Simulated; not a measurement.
# Slab bands of Cu(111)-(√3×√3)R30°-Sn surface alloy, part 2 of 3

Aim: the slab bands of Cu(111)-(√3×√3)R30°-Sn surface alloy, with their weight on the outer layers.

Plane-wave DFT, PBE, built-in PAW (the session's first sound run).

So far, work function, upper face (eV): step 2 (relaxation) 4.18.

## Step 3: Bands and layer weights

Projections on the atoms tell how each level spreads over the atomic layers. In a slab this thin or layered, weight on the outer layers doesn't make a level a surface state.

input.yaml reads:

```yaml
crystal:
  lattice:
    - [4.4213289857, 0.0, 0.0]
    - [2.2106644929, 3.8289832201, 0.0]
    - [0.0, 0.0, 26.9369378871]
  atoms:
    - { symbol: Cu, position: [1.7e-09, 0.3333333317, 0.3341137006] }
    - { symbol: Cu, position: [0.3333333317, 0.6666666667, 0.3341137006] }
    - { symbol: Cu, position: [0.6666666667, 1.7e-09, 0.3341137006] }
    - { symbol: Cu, position: [0.0, 0.0, 0.4114882886] }
    - { symbol: Cu, position: [0.3333333333, 0.3333333333, 0.4114882886] }
    - { symbol: Cu, position: [0.6666666667, 0.6666666667, 0.4114882886] }
    - { symbol: Cu, position: [0.0006392373, 0.6666666667, 0.4893502363] }
    - { symbol: Cu, position: [0.332694096, 0.0006392373, 0.4893502363] }
    - { symbol: Cu, position: [0.6666666667, 0.332694096, 0.4893502363] }
    - { symbol: Cu, position: [-0.0020550723, 0.3353884056, 0.5672443997] }
    - { symbol: Cu, position: [0.3353884056, 0.6666666667, 0.5672443997] }
    - { symbol: Cu, position: [0.6666666667, -0.0020550723, 0.5672443997] }
    - { symbol: Cu, position: [0.0, 0.0, 0.6450425549] }
    - { symbol: Cu, position: [0.3333333333, 0.3333333333, 0.6450425549] }
    - { symbol: Sn, position: [0.6666666667, 0.6666666667, 0.6694277161] }
kpoints:
  mp_grid: { grid: [12, 12, 1] }
  band_path:
    path: [[0, 0, 0], [0.5, 0, 0], [0.66666667, 0.33333333, 0], [0, 0, 0]]
    npoints: 24
hamiltonian:
  xc: pbe
scf:
  occupations: { method: fermi_dirac, width: 0.05 }
  convergence: { dr2_threshold: 1.0e-09 }
efield:
  axis: 3
  dipole_correction: true
  ramp_position: 0.97
  ramp_width: 0.06
output:
  fatbands: true
  dos: { projected: true, e_range: [-8, 5] }
  write_potential: true
  write_density: true
  volumetric_format: npy
  elf: true
```

Run with:

```sh
dft run input.yaml --threads 4 --pin off --max-ram 12288MiB --backend cpu --events-out ev --progress --plain --runs-dir out
```

Numbers of over 12 decimals in the logs are rounded to 6 here.

The program printed:

```text
[...]
Crystal: 15 atoms, lattice volume = 456.021 Å³
Basis set: ecut = 420 eV, 8965 PW (Γ)
Bands: 168, of which v1, the nominal top of the filled ones, is band 140 counted from 1 (139 counted from 0)
Symmetry: 6 space group operations
[...]
k-points: 19 of 144 (time reversal used)
[...]
SCF iter   1: F=—  HF=-98774.656157 eV  |F-HF|=—  |Δ(HF+E_count)|=         —  Δρ=1.59e-3  dr2=4.85e-2  ethr=1.77e-3  p=0.050 e·Å  D=1.98e-2 V/Å  ΔV_dip=-0.53 eV  dr2_dipole=1.08e-2  V_vac-E_F(+/−)=4.21/4.74 eV  ⟨swp⟩=7.3  Hψ=13184  notcnv=0  defer=199
[...]
SCF iter  13: F=-98774.672043 eV  HF=-98774.672043 eV  |F-HF|=1.86e-9  |Δ(HF+E_count)|=   9.97e-9  Δρ=2.66e-7  dr2=2.74e-10  ethr=1.00e-12  p=0.061 e·Å  D=2.42e-2 V/Å  ΔV_dip=-0.65 eV  dr2_dipole=9.90e-12  V_vac-E_F(+/−)=4.19/4.84 eV  ⟨swp⟩=13.9  Hψ=15431  notcnv=0
SCF 1 converged in 13 iterations: F = -98774.672043 eV  dr2 = 2.74e-10
[...]
NSCF: frozen V_eff on 73 k-points
efield: sawtooth ramp at fractional position 0.9700 (kept from the solve that this one continues, or follows in the run), width 0.0600; the density the first Hamiltonian is built on has a dipole p = 0.061 e·Å; the dipole correction subtracts the counter field D = 2.42e-2 V/Å, which shifts the + side's vacuum level by -0.65 eV against the − side's; the planar-averaged density in the ramp window peaks in size at 2.7e-5 e/Å³
[...]
SCF converged after 13 iterations
Free energy (F): -98774.672043 eV
[...]
Internal energy: -98774.626393 eV  (E = F + TS)
E sigma→0 (E₀):  -98774.649218 eV
Entropy (-TS):   -0.045650 eV (-3.043 meV/atom)
Fermi energy:    4.122953 eV
Dipole field:    D = 0.024165 V/Å  (p = 0.060898 e·Å, saw-weighted, corrected)
Work function:   Φ+ = 4.1918 eV   Φ− = 4.8427 eV
[...]
--- Band table (eV; the first three rows and the last of 19) ---
  k-point 0: bands = [... 136 lower, 3.4908, 6.3413, 6.3775, 6.3775, 6.7819, 7.0189, 7.0189, 7.4929, ... 24 higher]
  k-point 1: bands = [... 136 lower, 3.6974, 5.2540, 5.7693, 6.2559, 6.3486, 6.6341, 6.8464, 7.0876, ... 24 higher]
  k-point 2: bands = [... 136 lower, 4.0738, 4.1688, 4.9938, 5.0270, 5.7617, 5.8670, 6.1584, 6.6678, ... 24 higher]
  k-point 18: bands = [... 136 lower, 2.5685, 2.5798, 2.6233, 2.6233, 3.6097, 3.9138, 3.9138, 5.0382, ... 24 higher]
```

It took 5.4 min on 4 threads of Arm Neoverse V2, shared host; peak memory 4.2 GiB.

The column dr2 measures how far the density is from self-consistency, as an energy; F and HF (Harris–Foulkes) agree once it is small.

This step gave:

```
energy at zero smearing        : -98774.6492 eV
work function, upper face      : 4.192 eV
work function, lower face      : 4.843 eV
dipole along the normal        : 0.06090 e·Å
step between the vacuum levels : -0.6509 eV
```

The density of states has structure finer than the step of the table below, so its rows give means over 0.25 eV, whole bins alone (the curve runs from -8 to 2 eV). Peaks (eV: height): -3.310: 62.8, -2.880: 102, -2.790: 86.8, -2.360: 66.0, -2.100: 63.1, -2.010: 62.1, -1.580: 104.

Table of density of states by energy, zero at the Fermi level; means over each step:

```tsv
energy (eV)	density of states (states/eV a cell)
-7.75	1.15
-7.50	1.56
-7.25	1.63
-7.00	1.77
-6.75	2.00
-6.50	2.09
-6.25	2.69
-6.00	3.37
-5.75	3.31
-5.50	6.03
-5.25	4.53
-5.00	9.73
-4.75	13.3
-4.50	13.1
-4.25	25.0
-4.00	32.3
-3.75	30.0
-3.50	39.5
-3.25	38.4
-3.00	58.3
-2.75	65.7
-2.50	45.1
-2.25	46.8
-2.00	53.7
-1.75	50.2
-1.50	42.5
-1.25	8.52
-1.00	5.89
-0.75	5.68
-0.50	5.29
-0.25	5.78
0.00	4.66
0.25	4.56
0.50	5.01
0.75	4.62
1.00	3.75
1.25	4.66
1.50	5.16
1.75	3.21
```

Projected DOS per atom over height of the atomic layer and energy from the Fermi level. Layers: Cu3 Cu3 Cu3 Cu3 Cu2 Sn from below.

Values in states/eV, 22 rows by 6 columns, each cell a mean:
```
0.13 0.13 0.12 0.10 0.09 0.43
0.19 0.22 0.17 0.16 0.13 0.59
0.20 0.16 0.17 0.16 0.11 0.60
0.27 0.24 0.22 0.21 0.13 0.74
0.29 0.24 0.23 0.25 0.18 0.81
0.33 0.27 0.29 0.30 0.22 0.81
0.39 0.32 0.35 0.40 0.29 0.79
2.97 2.43 2.01 1.47 0.47 0.59
4.92 3.73 3.81 4.11 1.88 0.44
3.60 2.68 2.96 3.63 3.79 0.47
4.77 3.64 3.65 3.48 3.57 0.48
2.07 2.84 3.11 2.94 4.52 0.69
1.71 2.14 2.06 2.20 4.06 0.68
1.21 2.39 2.23 2.12 1.95 0.41
0.58 1.29 1.22 1.15 0.77 0.43
0.37 0.66 0.66 0.53 0.38 0.38
0.24 0.27 0.34 0.33 0.31 0.44
0.16 0.20 0.20 0.23 0.14 0.23
0.11 0.18 0.15 0.20 0.11 0.22
0.10 0.16 0.17 0.13 0.04 0.13
0.09 0.15 0.15 0.09 0.02 0.10
0.04 0.11 0.10 0.05 0.06 0.47
```
Columns: height of the atomic layer (Å) from 9 to 18.0 (not evenly spaced); rows upwards: energy from the Fermi level (eV) from -7.96 to 1.95.

The electronic bands at the labelled points (eV, zero at the Fermi level):

```tsv
point	band 138	band 139	band 140	band 141	band 142	band 143	band 144	band 145
Γ	2.22	2.25	2.25	2.66	2.90	2.90	3.37	3.43
halfway	-0.10	0.18	0.53	0.61	1.08	1.47	1.81	2.03
M	-1.06	-0.75	-0.62	-0.09	0.47	0.63	1.09	1.10
halfway	-1.39	-1.09	-0.71	-0.54	-0.54	0.58	0.90	1.26
K	-1.54	-1.50	-1.50	-0.51	-0.21	-0.21	0.92	1.76
halfway	-0.62	-0.13	-0.10	0.47	0.59	0.86	1.73	1.93
Γ	2.22	2.25	2.25	2.66	2.90	2.90	3.37	3.43
```

ELF in the ca plane at fractional y = 0.667, with atoms of Cu and Sn within 0.2 Å of it. It is the smooth field of the valence electrons, not physical close to the nuclei.

Ten even steps from '0' (0.00) to '9' (0.83), each cell a mean:
```
22222232267322332222344445543100000000000000
22222222222222322222333334565210000000000000
32235322222222222222231013466420000000000000
32269522333222233332220002466420000000000000
32257422332222222222220003466420000000000000
22223222322222222222232224565310000000000000
22222222222332244212333444554200000000000000
22333222233322388322344455432000000000000000
22332222222322366322333443210000000000000000
22222232222222222223323332110000000000000000
22222332244222222223333333210000000000000000
22223332389422333222334444321000000000000000
```
Columns run along c (16.0 Å, from fractional 0.36 to 0.95 of the cell), rows up along a (4.4 Å). Atoms in or near the plane, at fractional coordinates: Cu at (0.41, 0.67), Cu at (0.49, 0.00), Cu at (0.57, 0.34), Sn at (0.67, 0.67).

Valence density in the ca plane at fractional y = 0.667, with atoms of Cu and Sn within 0.2 Å of it. It is the smooth field of the valence electrons, not physical close to the nuclei.

Ten steps, logarithmic in the rise over the least value, from '0' (0 e/Å³) to '9' (48 e/Å³), each cell a mean:
```
00000001478520000000001100000000000000000000
00122111234210000000012221000000000000000000
01257521011100000000024542100000000000000000
01489731000000000000136763100000000000000000
01378621000000000000125653100000000000000000
11134310000000122100013431000000000000000000
21011100000001466310011110000000000000000000
41000000000001599510000000000000000000000000
31000000000001588410000000000000000000000000
10000000122111244210000000000000000000000000
00000001367410111000000000000000000000000000
00000001589620000000000000000000000000000000
```
Columns run along c (16.0 Å, from fractional 0.36 to 0.95 of the cell), rows up along a (4.4 Å). Atoms in or near the plane, at fractional coordinates: Cu at (0.41, 0.67), Cu at (0.49, 0.00), Cu at (0.57, 0.34), Sn at (0.67, 0.67).

Electrostatic potential energy in the ca plane at fractional y = 0.667, with atoms of Cu and Sn within 0.2 Å of it. With pseudopotentials it is smooth inside the atoms' cores, unlike the true potential.

Ten even steps from '0' (-47 eV) to '9' (9 eV), each cell a mean:
```
99999998300169999999988889999999999999999999
99876788743589999999876667899999999999999999
98610268988899999999868986799999999999999999
98400058999999999999769997799999999999999999
98400058999999999999759996799999999999999999
88743489999999766799866766899999999999999999
58988899999998411489987678999999999999999999
38999999999997100179998899999999999999999999
48999999999997200279999999999999999999999999
79999999866788633689999999999999999999999999
99999998510379888999999999999999999999999999
99999997200069999999999999999999999999999999
```
Columns run along c (16.0 Å, from fractional 0.36 to 0.95 of the cell; values clipped at the 3rd and 97th percentile), rows up along a (4.4 Å). Atoms in or near the plane, at fractional coordinates: Cu at (0.41, 0.67), Cu at (0.49, 0.00), Cu at (0.57, 0.34), Sn at (0.67, 0.67).

The work function of the upper face is 4.19 eV.

## Step 4: With spin-orbit coupling

This step: plane-wave DFT, PBE, fully relativistic PAW with spin-orbit coupling.

Heavy atoms split their bands by spin-orbit coupling, so the bands are run again with fully relativistic files.

Changes to input.yaml since step 3:

```diff
@@ -21,12 +21,11 @@
     - { symbol: Sn, position: [0.6666666667, 0.6666666667, 0.6694277161] }
-kpoints:
-  mp_grid: { grid: [12, 12, 1] }
-  band_path:
-    path: [[0, 0, 0], [0.5, 0, 0], [0.66666667, 0.33333333, 0], [0, 0, 0]]
-    npoints: 24
 hamiltonian:
   xc: pbe
+  pseudopotentials: { kind: paw_fr }
+magnetization:
+  noncollinear: true
+  spin_orbit: true
 scf:
   occupations: { method: fermi_dirac, width: 0.05 }
-  convergence: { dr2_threshold: 1.0e-09 }
+  convergence: { dr2_threshold: 1.0e-08 }
 efield:
@@ -38,3 +37,2 @@
   fatbands: true
-  dos: { projected: true, e_range: [-8, 5] }
   write_potential: true
@@ -42,2 +40,6 @@
   volumetric_format: npy
-  elf: true
+kpoints:
+  mp_grid: { grid: [12, 12, 1] }
+  band_path:
+    path: [[0, 0, 0], [0.5, 0, 0], [0.66666667, 0.33333333, 0], [0, 0, 0]]
+    npoints: 14
```

The program printed:

```text
[...]
non-collinear run that drives no moment, with spin-orbit: no starting moment large enough to seed its density (crystal.atoms[].spin), no starting occupations that ask for one, no magnetisation constraint and no magnetic field, so the semilocal B_xc is pinned to zero
Crystal: 15 atoms, lattice volume = 456.021 Å³
Basis set: ecut = 420 eV, 8965 PW (Γ)
Bands: 336, of which v1, the nominal top of the filled ones, is band 280 counted from 1 (279 counted from 0)
Symmetry: 6 space group operations + 6 with time reversal
[...]
k-points: 19 of 144 (time reversal used)
Projection manifold: j_resolved (fully-relativistic pseudo-atomic orbitals)
[...]
SCF iter   1: F=—  HF=-98794.320359 eV  |F-HF|=—  |Δ(HF+E_count)|=         —  Δρ=1.57e-1  dr2=7.20e1  dr2_m=0.00e0 (ungated)  ethr=3.10e-3  |M|=0.00e0 ∫|m|=0.00e0 μB  |m|>n=0.0e0 m-floor=0.0e0 τ_xc=0.0e0  β_m=1.00  p=-0.000 e·Å  D=-3.05e-6 V/Å  ΔV_dip=0.00 eV  dr2_dipole=7.76e-1  V_vac-E_F(+/−)=4.41/4.41 eV  ⟨swp⟩=9.9  Hψ=36917  notcnv=0  defer=643
[...]
spin=Noncollinear: LDOS preconditioning applied to the charge; magnetization (m_x, m_y, m_z) channels mix plain (no charge-response kernel on spin).
SCF iter   2: F=—  HF=-98855.008282 eV  |F-HF|=—  |Δ(HF+E_count)|=    6.07e1  Δρ=2.89e-1  dr2=2.35e2  dr2_m=0.00e0 (ungated)  ethr=3.10e-3  |M|=0.00e0 ∫|m|=0.00e0 μB  |m|>n=0.0e0 m-floor=0.0e0 τ_xc=0.0e0  β_m=0.53  p=0.211 e·Å  D=8.38e-2 V/Å  ΔV_dip=-2.26 eV  dr2_dipole=1.09e1  V_vac-E_F(+/−)=1.91/4.16 eV  ⟨swp⟩=3.7  Hψ=16293  notcnv=0  defer=818  recentre
[...]
SCF iter  14: F=-98781.960565 eV  HF=-98781.960565 eV  |F-HF|=5.66e-8  |Δ(HF+E_count)|=   6.30e-8  Δρ=9.54e-7  dr2=5.28e-9  dr2_m=0.00e0 (ungated)  ethr=3.57e-12  |M|=0.00e0 ∫|m|=0.00e0 μB  |m|>n=0.0e0 m-floor=0.0e0 τ_xc=0.0e0  p=0.061 e·Å  D=2.41e-2 V/Å  ΔV_dip=-0.65 eV  dr2_dipole=1.01e-10  V_vac-E_F(+/−)=4.20/4.84 eV  ⟨swp⟩=13.6  Hψ=28893  notcnv=0
SCF 1 converged in 14 iterations: F = -98781.960565 eV  dr2 = 5.28e-9
[...]
SCF converged after 14 iterations
Magnetization: |M| = 0.0000 μB,  M = (+0.0000, +0.0000, +0.0000) μB
Absolute magnetization: 0.0000 μB (∫|m|)
  site 0: m = (+0.0000, +0.0000, +0.0000) μB, |m| = 0.0000 μB  (R = 1.05 Å)
  site 1: m = (+0.0000, +0.0000, +0.0000) μB, |m| = 0.0000 μB  (R = 1.05 Å)
  site 2: m = (+0.0000, +0.0000, +0.0000) μB, |m| = 0.0000 μB  (R = 1.05 Å)
  site 3: m = (+0.0000, +0.0000, +0.0000) μB, |m| = 0.0000 μB  (R = 1.05 Å)
  site 4: m = (+0.0000, +0.0000, +0.0000) μB, |m| = 0.0000 μB  (R = 1.05 Å)
  site 5: m = (+0.0000, +0.0000, +0.0000) μB, |m| = 0.0000 μB  (R = 1.05 Å)
  site 6: m = (+0.0000, +0.0000, +0.0000) μB, |m| = 0.0000 μB  (R = 1.05 Å)
  site 7: m = (+0.0000, +0.0000, +0.0000) μB, |m| = 0.0000 μB  (R = 1.05 Å)
  site 8: m = (+0.0000, +0.0000, +0.0000) μB, |m| = 0.0000 μB  (R = 1.05 Å)
  site 9: m = (+0.0000, +0.0000, +0.0000) μB, |m| = 0.0000 μB  (R = 1.05 Å)
  site 10: m = (+0.0000, +0.0000, +0.0000) μB, |m| = 0.0000 μB  (R = 1.05 Å)
  site 11: m = (+0.0000, +0.0000, +0.0000) μB, |m| = 0.0000 μB  (R = 1.05 Å)
  site 12: m = (+0.0000, +0.0000, +0.0000) μB, |m| = 0.0000 μB  (R = 1.05 Å)
  site 13: m = (+0.0000, +0.0000, +0.0000) μB, |m| = 0.0000 μB  (R = 1.05 Å)
  site 14: m = (+0.0000, +0.0000, +0.0000) μB, |m| = 0.0000 μB  (R = 1.09 Å)
Free energy (F): -98781.960565 eV
[...]
Internal energy: -98781.914805 eV  (E = F + TS)
E sigma→0 (E₀):  -98781.937685 eV
Entropy (-TS):   -0.045760 eV (-3.051 meV/atom)
Fermi energy:    4.122048 eV
Dipole field:    D = 0.024096 V/Å  (p = 0.060724 e·Å, saw-weighted, corrected)
Work function:   Φ+ = 4.1953 eV   Φ− = 4.8444 eV
[...]
--- Band table (eV; the first three rows and the last of 19) ---
  k-point 0: bands = [... 276 lower, 6.4140, 6.4140, 6.4828, 6.4828, 6.7894, 6.7894, 7.0016, 7.0016, ... 52 higher]
  k-point 1: bands = [... 276 lower, 5.7555, 5.7624, 6.2475, 6.2541, 6.3332, 6.3679, 6.6154, 6.6575, ... 52 higher]
  k-point 2: bands = [... 276 lower, 4.9796, 4.9875, 5.0233, 5.0344, 5.7523, 5.7670, 5.8480, 5.8790, ... 52 higher]
  k-point 18: bands = [... 276 lower, 2.6374, 2.6416, 2.6416, 2.6610, 3.6114, 3.6114, 3.9084, 3.9084, ... 52 higher]
```

Wall time 43 min (4 threads); peak memory 11 GiB.

Numbers from this step:

* energy at zero smearing: -98781.9377 eV
* work function, upper face: 4.195 eV
* work function, lower face: 4.844 eV
* dipole along the normal: 0.06072 e·Å
* step between the vacuum levels: -0.6491 eV

Electronic bands along the path, in eV, zero at the Fermi level:

```tsv
point	band 277	band 278	band 279	band 280	band 281	band 282	band 283	band 284
Γ	2.29	2.29	2.36	2.36	2.67	2.67	2.88	2.88
halfway	0.17	0.18	0.52	0.53	0.59	0.62	1.08	1.08
M	-0.75	-0.75	-0.61	-0.61	-0.09	-0.09	0.47	0.47
halfway	-1.09	-1.08	-0.70	-0.70	-0.55	-0.54	-0.54	-0.52
K	-1.48	-1.48	-1.48	-1.46	-0.51	-0.51	-0.21	-0.21
halfway	-0.13	-0.13	-0.10	-0.10	0.46	0.48	0.59	0.59
Γ	2.29	2.29	2.36	2.36	2.67	2.67	2.88	2.88
```

The work function of the upper face is 4.20 eV.

## Step 5: Close to the zone centre

A Rashba splitting shows at small k, so a short path out of the zone centre is sampled finely.

Changes to input.yaml since step 4:

```diff
@@ -42,4 +42,2 @@
   mp_grid: { grid: [12, 12, 1] }
-  band_path:
-    path: [[0, 0, 0], [0.5, 0, 0], [0.66666667, 0.33333333, 0], [0, 0, 0]]
-    npoints: 14
+  band_path: { path: [[0, 0, 0], [0.1828, 0, 0]], npoints: 30 }
```

The program printed:

```text
[...]
Crystal: 15 atoms, lattice volume = 456.021 Å³
Basis set: ecut = 420 eV, 8965 PW (Γ)
Bands: 336, of which v1, the nominal top of the filled ones, is band 280 counted from 1 (279 counted from 0)
Symmetry: 6 space group operations + 6 with time reversal
[...]
k-points: 19 of 144 (time reversal used)
Projection manifold: j_resolved (fully-relativistic pseudo-atomic orbitals)
[...]
SCF iter   1: F=—  HF=-98794.320359 eV  |F-HF|=—  |Δ(HF+E_count)|=         —  Δρ=1.57e-1  dr2=7.20e1  dr2_m=0.00e0 (ungated)  ethr=3.10e-3  |M|=0.00e0 ∫|m|=0.00e0 μB  |m|>n=0.0e0 m-floor=0.0e0 τ_xc=0.0e0  β_m=1.00  p=-0.000 e·Å  D=-3.05e-6 V/Å  ΔV_dip=0.00 eV  dr2_dipole=7.76e-1  V_vac-E_F(+/−)=4.41/4.41 eV  ⟨swp⟩=9.9  Hψ=36917  notcnv=0  defer=643
[...]
SCF iter  14: F=-98781.960565 eV  HF=-98781.960565 eV  |F-HF|=5.66e-8  |Δ(HF+E_count)|=   6.30e-8  Δρ=9.54e-7  dr2=5.28e-9  dr2_m=0.00e0 (ungated)  ethr=3.57e-12  |M|=0.00e0 ∫|m|=0.00e0 μB  |m|>n=0.0e0 m-floor=0.0e0 τ_xc=0.0e0  p=0.061 e·Å  D=2.41e-2 V/Å  ΔV_dip=-0.65 eV  dr2_dipole=1.01e-10  V_vac-E_F(+/−)=4.20/4.84 eV  ⟨swp⟩=13.6  Hψ=28893  notcnv=0
SCF 1 converged in 14 iterations: F = -98781.960565 eV  dr2 = 5.28e-9
[...]
SCF converged after 14 iterations
Magnetization: |M| = 0.0000 μB,  M = (+0.0000, +0.0000, +0.0000) μB
Absolute magnetization: 0.0000 μB (∫|m|)
  site 0: m = (+0.0000, +0.0000, +0.0000) μB, |m| = 0.0000 μB  (R = 1.05 Å)
  site 1: m = (+0.0000, +0.0000, +0.0000) μB, |m| = 0.0000 μB  (R = 1.05 Å)
  site 2: m = (+0.0000, +0.0000, +0.0000) μB, |m| = 0.0000 μB  (R = 1.05 Å)
  site 3: m = (+0.0000, +0.0000, +0.0000) μB, |m| = 0.0000 μB  (R = 1.05 Å)
  site 4: m = (+0.0000, +0.0000, +0.0000) μB, |m| = 0.0000 μB  (R = 1.05 Å)
  site 5: m = (+0.0000, +0.0000, +0.0000) μB, |m| = 0.0000 μB  (R = 1.05 Å)
  site 6: m = (+0.0000, +0.0000, +0.0000) μB, |m| = 0.0000 μB  (R = 1.05 Å)
  site 7: m = (+0.0000, +0.0000, +0.0000) μB, |m| = 0.0000 μB  (R = 1.05 Å)
  site 8: m = (+0.0000, +0.0000, +0.0000) μB, |m| = 0.0000 μB  (R = 1.05 Å)
  site 9: m = (+0.0000, +0.0000, +0.0000) μB, |m| = 0.0000 μB  (R = 1.05 Å)
  site 10: m = (+0.0000, +0.0000, +0.0000) μB, |m| = 0.0000 μB  (R = 1.05 Å)
  site 11: m = (+0.0000, +0.0000, +0.0000) μB, |m| = 0.0000 μB  (R = 1.05 Å)
  site 12: m = (+0.0000, +0.0000, +0.0000) μB, |m| = 0.0000 μB  (R = 1.05 Å)
  site 13: m = (+0.0000, +0.0000, +0.0000) μB, |m| = 0.0000 μB  (R = 1.05 Å)
  site 14: m = (+0.0000, +0.0000, +0.0000) μB, |m| = 0.0000 μB  (R = 1.09 Å)
Free energy (F): -98781.960565 eV
[...]
Internal energy: -98781.914805 eV  (E = F + TS)
E sigma→0 (E₀):  -98781.937685 eV
Entropy (-TS):   -0.045760 eV (-3.051 meV/atom)
Fermi energy:    4.122048 eV
Dipole field:    D = 0.024096 V/Å  (p = 0.060724 e·Å, saw-weighted, corrected)
Work function:   Φ+ = 4.1953 eV   Φ− = 4.8444 eV
[...]
--- Band table (eV; the first three rows and the last of 19) ---
  k-point 0: bands = [... 276 lower, 6.4140, 6.4140, 6.4828, 6.4828, 6.7894, 6.7894, 7.0016, 7.0016, ... 52 higher]
  k-point 1: bands = [... 276 lower, 5.7555, 5.7624, 6.2475, 6.2541, 6.3332, 6.3679, 6.6154, 6.6575, ... 52 higher]
  k-point 2: bands = [... 276 lower, 4.9796, 4.9875, 5.0233, 5.0344, 5.7523, 5.7670, 5.8480, 5.8790, ... 52 higher]
  k-point 18: bands = [... 276 lower, 2.6374, 2.6416, 2.6416, 2.6610, 3.6114, 3.6114, 3.9084, 3.9084, ... 52 higher]
```

Elapsed: 37 min, on 4 threads; peak memory 11 GiB; 2.5 h of CPU time.

Electronic bands along the path, in eV, zero at the Fermi level:

```tsv
point	band 271	band 272	band 273	band 274	band 275	band 276	band 277	band 278
Γ	-1.53	-1.53	-0.63	-0.63	2.06	2.06	2.29	2.29
halfway	-1.54	-1.52	-0.41	-0.37	0.99	1.02	1.56	1.56
end	-1.18	-1.17	-0.24	-0.22	0.11	0.15	0.68	0.69
```

The levels on this short path go into the next step.

## Step 6: Spin splitting

This step: plane-wave DFT, PBE, fully relativistic PAW with spin-orbit coupling; spin splitting near the zone centre.

Levels that meet at the zone centre are followed outwards; a split that grows in proportion to k gives the Rashba parameter as ΔE/2k.

This step gave:

| Property | Result |
| --- | --- |
| largest split over 2k that stays linear in k | 0.1767 eV Å |

Groups of levels that meet at the zone centre and whose split, tested at two k, grows in proportion to k or stays under 1 meV; groups that fail this test are left out. Spin splitting, by row:

```tsv
level at the first point (eV from the Fermi level)	states	split at k = 0.030 1/A (eV)	split over 2k (eV Å)
-2.085	2	0.0026	0.04334
-2.033	2	0.0016	0.02667
-1.796	2	0.0022	0.03667
-1.687	2	0	0
-0.6327	2	0.0106	0.1767
```

(Continued in part 3 of 3.)

[Logs are printed without paths, hosts, clocks, repeated set-up lines and the standing remarks that a program may print on its own settings, such as how far it seeks lower states.]

[Hosts, paths, dates, database ids (printed as entryN), source tags and the programs' standing remarks are cut or masked in the printed files.]

[Maps of the electrostatic potential energy from the program leave out the sawtooth potential of an applied field or a dipole correction, so their vacuum need not be flat; planar profiles and work functions include it.]

[The density of states shown here was stored with 400 of the rows of the run's finer table, so its peaks can read low, often by over a quarter, or be missed, and its means over a window can be off by a tenth or more.]
